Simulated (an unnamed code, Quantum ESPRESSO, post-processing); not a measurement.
# 2H-WOS, 1 layer in a field-effect set-up, part 5 of 8

How rigid are the bands of 2H-WOS, 1 layer under field-effect doping?

Quantum ESPRESSO 7.5; plane-wave DFT, PBE, GBRV ultrasoft pseudopotentials; geometry by the unnamed code with PAW datasets.

So far. Step 7 (Self-consistent run: charge -0.0323 e against a gate): The run needed 15 iterations to bring the estimated error under 1e-07 Ry. Step 8 (Density by pp.x): The density integrates to 26.032 electrons, as the 26.03 of the input ask.

## 11. Self-consistent run: charge 0.0323 e against a gate

Input file g2.in:

```
&control
  prefix = 'g2'
  outdir = './out'
  pseudo_dir = './pseudo'
  calculation = 'scf'
  tprnfor = .true.
  tefield = .true.
  dipfield = .true.
  gate = .true.
/
&system
  ibrav = 0
  nat = 3
  ntyp = 3
  ecutwfc = 40
  ecutrho = 200
  occupations = 'smearing'
  smearing = 'fd'
  degauss = 0.004
  edir = 3
  emaxpos = 0.219794
  eopreg = 0.01
  eamp = 0.0
  zgate = 0.231794
  block = .true.
  block_1 = 0.151865
  block_2 = 0.311723
  block_height = 2.0
  tot_charge = 0.0323
  nbnd = 19
/
&electrons
  conv_thr = 1e-07
  mixing_beta = 0.4
  electron_maxstep = 120
  mixing_mode = 'local-TF'
  startingpot = 'file'
/
ATOMIC_SPECIES
  S   32.0600  s_pbe_v1.4.uspp.F.UPF
  W   183.8400  w_pbe_v1.2.uspp.F.UPF
  O   15.9990  o_pbe_v1.2.uspp.F.UPF
CELL_PARAMETERS angstrom
  3.00619762851714 -0.00000000000000 -0.00000000000000
  -1.50309881425857 2.60344351509238 -0.00000000000000
  -0.00000000000000 -0.00000000000000 25.02220385800000
ATOMIC_POSITIONS crystal
  S   0.333333333333 0.666666666667 0.444933858339
  W   -0.000000000000 -0.000000000000 0.510260099771
  O   0.333333333333 0.666666666667 0.556837826090
K_POINTS automatic
  12 12 1 0 0 0
```

Launch:

```
> cp -r out/g1.save out/g2.save
> OMP_NUM_THREADS=1 mpirun -n 4 pw.x -nk 4 -in g2.in > g2.out
```

The log of the run:

```text
[banner, memory and clock lines left out]
Program PWSCF v.7.5 starts
[...]
Message from routine setup:
[...]
number of electrons       =        25.97
     number of Kohn-Sham states=           19
     kinetic-energy cutoff     =      40.0000  Ry
     charge density cutoff     =     200.0000  Ry
[...]
number of k points=    19  Fermi-Dirac smearing, width (Ry)=  0.0040
[...]
Dense  grid:    63015 G-vectors     FFT dimensions: (  25,  25, 216)
[...]
The initial density is read from file :
[...]
negative rho (up, down):  6.822E-02 0.000E+00
[...]
Starting wfcs are   21 randomized atomic wfcs
[...]
negative rho (up, down):  6.878E-02 0.000E+00
[...]
estimated scf accuracy    <       0.43797843 Ry
[...]
negative rho (up, down):  7.048E-02 0.000E+00
[...]
estimated scf accuracy    <       0.18290482 Ry
[...]
negative rho (up, down):  7.167E-02 0.000E+00
[...]
estimated scf accuracy    <       0.01355346 Ry
[...]
negative rho (up, down):  7.173E-02 0.000E+00
[...]
estimated scf accuracy    <       0.00200711 Ry
[...]
negative rho (up, down):  7.131E-02 0.000E+00
[...]
estimated scf accuracy    <       0.00102677 Ry
[...]
negative rho (up, down):  6.968E-02 0.000E+00
[...]
estimated scf accuracy    <       0.00064823 Ry
[...]
negative rho (up, down):  6.869E-02 0.000E+00
[...]
estimated scf accuracy    <       0.00049620 Ry
[...]
negative rho (up, down):  6.731E-02 0.000E+00
[...]
estimated scf accuracy    <       0.00034783 Ry
[...]
negative rho (up, down):  6.800E-02 0.000E+00
[...]
estimated scf accuracy    <       0.00026501 Ry
[...]
negative rho (up, down):  6.916E-02 0.000E+00
[...]
estimated scf accuracy    <       0.00008608 Ry
[...]
negative rho (up, down):  6.849E-02 0.000E+00
[...]
estimated scf accuracy    <       0.00003623 Ry
[...]
negative rho (up, down):  6.852E-02 0.000E+00
[...]
estimated scf accuracy    <       0.00000840 Ry
[...]
negative rho (up, down):  6.846E-02 0.000E+00
[...]
estimated scf accuracy    <       0.00000623 Ry
[...]
negative rho (up, down):  6.841E-02 0.000E+00
[...]
estimated scf accuracy    <       0.00000340 Ry
[...]
negative rho (up, down):  6.837E-02 0.000E+00
[...]
estimated scf accuracy    <       0.00000079 Ry
[...]
negative rho (up, down):  6.838E-02 0.000E+00
[...]
Total length         46.8123 bohr
[...]
estimated scf accuracy    <       0.00000016 Ry
[...]
negative rho (up, down):  6.839E-02 0.000E+00
[...]
Computed dipole along edir(3) :
[...]
Dipole                0.1353 Ry au,          0.3439 Debye
        Dipole field          0.0013 Ry au,
        Potential amp.       -0.1205 Ry
        Total length         46.8123 bohr
[...]
the Fermi energy is    -2.3254 ev
!    total energy              =    -212.67532238 Ry
     estimated scf accuracy    <       0.00000006 Ry
     smearing contrib. (-TS)   =      -0.00021960 Ry
     internal energy E=F+TS    =    -212.67510278 Ry
[...]
one-electron contribution =   -1770.70497131 Ry
     hartree contribution      =     883.25211112 Ry
     xc contribution           =     -56.97153361 Ry
     ewald contribution        =     728.21880166 Ry
     electric field correction =       0.00017411 Ry
     gate field correction     =       3.53031524 Ry
     convergence has been achieved in  17 iterations
     negative rho (up, down):  6.839E-02 0.000E+00
[...]
Total force =     0.002521     Total SCF correction =     0.001005
[...]
```

Hardware: 4 MPI ranks of Arm Neoverse V2, shared host.

Read from the output:

* Fermi energy: -2.325 eV

## 12. Density by pp.x

Input file g2.rho.in:

```
&inputpp
  prefix = 'g2'
  outdir = './out'
  filplot = 'g2.rho.dat'
  plot_num = 0
/
```

Launch:

```
> OMP_NUM_THREADS=1 mpirun -n 4 pp.x -in g2.rho.in > g2.rho.out
```

Hardware: 4 MPI ranks.

This step gave:

```
electrons by integration : 25.97 e
```

## 13. Electrostatic potential

plot_num = 11 writes the bare and Hartree potential. It leaves out exchange and correlation, which fade slowly, so it flattens close to the surface.

Input file g2.pot.in:

```
&inputpp
  prefix = 'g2'
  outdir = './out'
  filplot = 'g2.pot.dat'
  plot_num = 11
/
```

Launch:

```
> OMP_NUM_THREADS=1 mpirun -n 4 pp.x -in g2.pot.in > g2.pot.out
```

## 14. Band structure: charge 0.0323 e against a gate

Input file g2.bands.in:

```
&control
  prefix = 'g2.bands'
  outdir = './out'
  pseudo_dir = './pseudo'
  calculation = 'bands'
  tefield = .true.
  dipfield = .true.
  gate = .true.
/
&system
  ibrav = 0
  nat = 3
  ntyp = 3
  ecutwfc = 40
  ecutrho = 200
  occupations = 'smearing'
  smearing = 'fd'
  degauss = 0.004
  edir = 3
  emaxpos = 0.219794
  eopreg = 0.01
  eamp = 0.0
  zgate = 0.231794
  block = .true.
  block_1 = 0.151865
  block_2 = 0.311723
  block_height = 2.0
  tot_charge = 0.0323
  nbnd = 19
/
&electrons
  conv_thr = 1e-07
  mixing_beta = 0.4
  electron_maxstep = 120
  mixing_mode = 'local-TF'
/
ATOMIC_SPECIES
  S   32.0600  s_pbe_v1.4.uspp.F.UPF
  W   183.8400  w_pbe_v1.2.uspp.F.UPF
  O   15.9990  o_pbe_v1.2.uspp.F.UPF
CELL_PARAMETERS angstrom
  3.00619762851714 -0.00000000000000 -0.00000000000000
  -1.50309881425857 2.60344351509238 -0.00000000000000
  -0.00000000000000 -0.00000000000000 25.02220385800000
ATOMIC_POSITIONS crystal
  S   0.333333333333 0.666666666667 0.444933858339
  W   -0.000000000000 -0.000000000000 0.510260099771
  O   0.333333333333 0.666666666667 0.556837826090
K_POINTS crystal_b
4
  0.0000000000 0.0000000000 0.0000000000 14
  0.5000000000 0.0000000000 0.0000000000 14
  0.3333333333 0.3333333333 0.0000000000 14
  0.0000000000 0.0000000000 0.0000000000 1
```

Launch:

```
> cp -r out/g2.save out/g2.bands.save
> cp out/g2.xml out/g2.bands.xml
> OMP_NUM_THREADS=1 mpirun -n 4 pw.x -nk 4 -in g2.bands.in > g2.bands.out
```

The log of the run:

```text
[banner, memory and clock lines left out]
Program PWSCF v.7.5 starts
[citation notice left out]

[...]
Message from routine setup:
[...]
bravais-lattice index     =            0
     lattice parameter (alat)  =       5.6809  a.u.
     unit-cell volume          =    1321.5629 (a.u.)^3
     number of atoms/cell      =            3
     number of atomic types    =            3
     number of electrons       =        25.97
     number of Kohn-Sham states=           19
     kinetic-energy cutoff     =      40.0000  Ry
     charge density cutoff     =     200.0000  Ry
     Exchange-correlation= SLA  PW   PBE  PBE
                           (   1   4   3   4   0   0   0)

[...]
PseudoPot. # 1 for S  read from file:
     ./pseudo/s_pbe_v1.4.uspp.F.UPF
     Pseudo is Ultrasoft + core correction, Zval =  6.0
     Generated by new atomic code, or converted to UPF format
     Using radial grid of  907 points,  6 beta functions with:
                l(1) =   0
                l(2) =   0
                l(3) =   1
                l(4) =   1
                l(5) =   2
                l(6) =   2
     Q(r) pseudized with  8 coefficients,  rinner =    1.300   1.300   1.300
                                                       1.300   1.300

     PseudoPot. # 2 for W  read from file:
     ./pseudo/w_pbe_v1.2.uspp.F.UPF
     Pseudo is Ultrasoft + core correction, Zval = 14.0
     Generated by new atomic code, or converted to UPF format
     Using radial grid of  923 points,  8 beta functions with:
                l(1) =   0
                l(2) =   0
                l(3) =   0
                l(4) =   1
                l(5) =   1
                l(6) =   2
                l(7) =   2
                l(8) =   3
     Q(r) pseudized with  6 coefficients,  rinner =    1.350   1.350   1.350
                                                       1.350   1.350   1.350
                                                       1.350

     PseudoPot. # 3 for O  read from file:
     ./pseudo/o_pbe_v1.2.uspp.F.UPF
     Pseudo is Ultrasoft + core correction, Zval =  6.0
     Generated by new atomic code, or converted to UPF format
     Using radial grid of  737 points,  5 beta functions with:
                l(1) =   0
                l(2) =   0
                l(3) =   1
                l(4) =   1
                l(5) =   2
     Q(r) pseudized with  8 coefficients,  rinner =    0.900   0.900   0.900
                                                       0.900   0.900

     atomic species   valence    mass     pseudopotential
     S                 6.00    32.06000     S ( 1.00)
     W                14.00   183.84000     W ( 1.00)
     O                 6.00    15.99900     O ( 1.00)

      6 Sym. Ops. (no inversion) found

                                    s                        frac. trans.

      isym =  1     identity

 cryst.   s( 1) = (     1          0          0      )
                  (     0          1          0      )
                  (     0          0          1      )

 cart.    s( 1) = (  1.0000000 -0.0000000  0.0000000 )
                  (  0.0000000  1.0000000  0.0000000 )
                  (  0.0000000  0.0000000  1.0000000 )

      isym =  2     120 deg rotation - cryst. axis [0,0,1]

 cryst.   s( 2) = (     0          1          0      )
                  (    -1         -1          0      )
                  (     0          0          1      )

 cart.    s( 2) = ( -0.5000000 -0.8660254  0.0000000 )
                  (  0.8660254 -0.5000000  0.0000000 )
                  (  0.0000000  0.0000000  1.0000000 )

      isym =  3     120 deg rotation - cryst. axis [0,0,-1]

 cryst.   s( 3) = (    -1         -1          0      )
                  (     1          0          0      )
                  (     0          0          1      )

 cart.    s( 3) = ( -0.5000000  0.8660254  0.0000000 )
                  ( -0.8660254 -0.5000000  0.0000000 )
                  (  0.0000000  0.0000000  1.0000000 )

      isym =  4     inv. 180 deg rotation - cart. axis [1,0,0]

 cryst.   s( 4) = (    -1          0          0      )
                  (     1          1          0      )
                  (     0          0          1      )

 cart.    s( 4) = ( -1.0000000 -0.0000000  0.0000000 )
                  (  0.0000000  1.0000000  0.0000000 )
                  (  0.0000000  0.0000000  1.0000000 )

      isym =  5     inv. 180 deg rotation - cryst. axis [0,1,0]

 cryst.   s( 5) = (     1          1          0      )
                  (     0         -1          0      )
                  (     0          0          1      )

 cart.    s( 5) = (  0.5000000  0.8660254  0.0000000 )
                  (  0.8660254 -0.5000000  0.0000000 )
                  (  0.0000000  0.0000000  1.0000000 )

      isym =  6     inv. 180 deg rotation - cryst. axis [1,1,0]

 cryst.   s( 6) = (     0         -1          0      )
                  (    -1          0          0      )
                  (     0          0          1      )

 cart.    s( 6) = (  0.5000000 -0.8660254  0.0000000 )
                  ( -0.8660254 -0.5000000  0.0000000 )
                  (  0.0000000  0.0000000  1.0000000 )

[...]
number of k points=    43  Fermi-Dirac smearing, width (Ry)=  0.0040
[...]
Dense  grid:    63015 G-vectors     FFT dimensions: (  25,  25, 216)

     Smooth grid:    45359 G-vectors     FFT dimensions: (  24,  24, 192)

     Adding charged plate to compensate the charge of the system - add_gatefield
     see PRB 89, 245406 (2014), works only for 2D systems perpendicular to z
                                i.e. 3rd lattice vector is (0,0,c)

        prefactor of the potential in [Ha a.u.]:     0.007261
               position of the gate within cell:     0.23179
         ion-gate + gate-gate contribution to the total energy:     3.530315
                         gate-gate contribution:     0.001848

        Adding potential to prevent charge spilling into region of the gate
        Potential is linearly increased and decreased within the first/last eopreg of block_size
        block_size =  0.15986 in units of unit cell length
        block_height =  2.00000 in Ry

     The potential is recalculated from file :
     ./out/g2.bands.save/charge-density

     negative rho (up, down):  6.839E-02 0.000E+00

     Adding external electric field

     Computed dipole along edir(3) :
        Elec. dipole         -2.5526 Ry au,         -6.4882 Debye
        Ion. dipole          -2.5514 Ry au,         -6.4849 Debye
        Dipole                0.1353 Ry au,          0.3439 Debye
        Dipole field          0.0013 Ry au,

        Potential amp.       -0.1205 Ry
        Total length         46.8123 bohr

     Starting wfcs are   21 randomized atomic wfcs

     Band Structure Calculation
     Davidson diagonalization with overlap

     Computing kpt #:     1  of    11 on this pool

     Computing kpt #:     2  of    11 on this pool

     Computing kpt #:     3  of    11 on this pool

     Computing kpt #:     4  of    11 on this pool

     Computing kpt #:     5  of    11 on this pool

     Computing kpt #:     6  of    11 on this pool

     Computing kpt #:     7  of    11 on this pool

     Computing kpt #:     8  of    11 on this pool

     Computing kpt #:     9  of    11 on this pool

     Computing kpt #:    10  of    11 on this pool

     Computing kpt #:    11  of    11 on this pool

     ethr =  3.85E-10,  avg # of iterations = 56.8

     End of band structure calculation

          k = 0.0000 0.0000 0.0000 (  5651 PWs)   bands (ev):

   -77.2127 -41.5105 -41.1545 -41.1545 -21.7545 -17.3017  -9.6395  -7.4681
    -7.4681  -5.6721  -4.4741  -4.4741  -2.2458   0.0693   0.0693   0.6354
     0.6354   1.5585   3.5012

          k = 0.0357 0.0206 0.0000 (  5635 PWs)   bands (ev):

   -77.2122 -41.5089 -41.1624 -41.1561 -21.7448 -17.2876  -9.6132  -7.5073
    -7.4554  -5.6665  -4.5243  -4.4957  -2.2684   0.0432   0.0746   0.5948
     0.6588   1.6536   3.5324

[...]
```

Hardware: 4 MPI ranks.

Read from the output:

```
valence top, on the run's zero       : -2.246 eV
conduction bottom, on the run's zero : -0.7142 eV
gap by band count                    : 1.532 eV
```

Band numbers count within the set of bands kept for display. The electronic bands at the labelled points (eV, zero at the Fermi level; # counts the bands kept):

| point | #4 | #5 | #6 | #7 | #8 | #9 | #10 | #11 |
| --- | --- | --- | --- | --- | --- | --- | --- | --- |
| Γ | -3.35 | -2.15 | -2.15 | 0.08 | 2.39 | 2.39 | 2.96 | 2.96 |
| halfway | -4.51 | -2.77 | -2.53 | -1.13 | 2.08 | 2.39 | 3.00 | 4.02 |
| M | -5.08 | -2.89 | -2.25 | -1.28 | 2.62 | 3.05 | 3.64 | 4.69 |
| halfway | -4.61 | -3.58 | -2.94 | -1.01 | 2.16 | 3.17 | 4.10 | 4.21 |
| K | -4.96 | -4.15 | -3.10 | -0.88 | 1.61 | 3.25 | 4.05 | 4.83 |
| halfway | -4.37 | -3.28 | -2.51 | -1.19 | 1.91 | 2.73 | 2.99 | 4.22 |
| Γ | -3.35 | -2.15 | -2.15 | 0.08 | 2.39 | 2.39 | 2.96 | 2.96 |

An edge by band count lies at the Fermi level or within reach of the smearing, so that band is partly filled.

Along this path the valence top lies at Γ and the conduction bottom at K.

## 15. Induced charge

The planar mean oscillates, so the rows of the table below give means over windows of 1 Å about each position, cut where the curve ends. Its maxima inside the range that stand out by 2 % of the span (Å: e/Å³): 10.9: -6.3e-4, 12.3: 6.8e-4, 13.2: 4.9e-4, 13.9: 6.7e-4. Its minima: 10.2: -0.00280, 11.4: -8.6e-4, 12.7: -0.00104, 13.6: -4.6e-4, 14.4: -2.5e-4.

Planar mean against z; means over each step:

| z (Å) | planar mean (e/Å³) |
| --- | --- |
| 5 | -4.8e-8 |
| 6 | -7.4e-7 |
| 7 | -1.1e-5 |
| 8 | -9.5e-5 |
| 9 | -6.6e-4 |
| 10 | -0.00232 |
| 11 | -9.3e-4 |
| 12 | 2.3e-4 |
| 13 | -2.1e-4 |
| 14 | 9.2e-7 |
| 15 | -1.1e-4 |
| 16 | -1.8e-5 |
| 17 | -2.0e-6 |
| 18 | -1.8e-7 |

The running integral, electrons below z by z:

z (Å), running integral, electrons below z (e/Å²) and a bar from the least value:
```
      6.0    0.00000 ##############################
      6.5    0.00000 ##############################
      7.0    0.00000 ##############################
      7.5   -0.00001 ##############################
      8.0   -0.00004 ##############################
      8.5   -0.00012 #############################
      9.0   -0.00032 ############################
      9.5   -0.00085 ########################
     10.0   -0.00196 ################
     10.5   -0.00320 #######
     11.0   -0.00367 ###
     11.5   -0.00406 
     12.0   -0.00403 #
     12.5   -0.00379 ##
     13.0   -0.00408 
     13.5   -0.00402 #
     14.0   -0.00394 #
     14.5   -0.00401 #
     15.0   -0.00408 
     15.5   -0.00411 
     16.0   -0.00412 
     16.5   -0.00413 
     17.0   -0.00413 
     17.5   -0.00413 
     18.0   -0.00413 
     18.5   -0.00413 
     19.0   -0.00413 
     19.5   -0.00413 
     20.0   -0.00413 
     20.5   -0.00413 
     21.0   -0.00413 
     21.5   -0.00413 
     22.0   -0.00413 
     22.5   -0.00413 
     23.0   -0.00413 
     23.5   -0.00413 
     24.0   -0.00413 
     24.5   -0.00413
```

[end of part 5 of 8]

[Logs are printed without paths, hosts, clocks, repeated set-up lines and the standing remarks that a program may print on its own settings, such as how far it seeks lower states.]

[Hosts, paths, dates, database ids (printed as entryN), source tags and the programs' standing remarks are cut or masked in the printed files.]

[Maps of the electrostatic potential energy from the unnamed code leave out the sawtooth potential of an applied field or a dipole correction, so their vacuum need not be flat; planar profiles and work functions include it.]
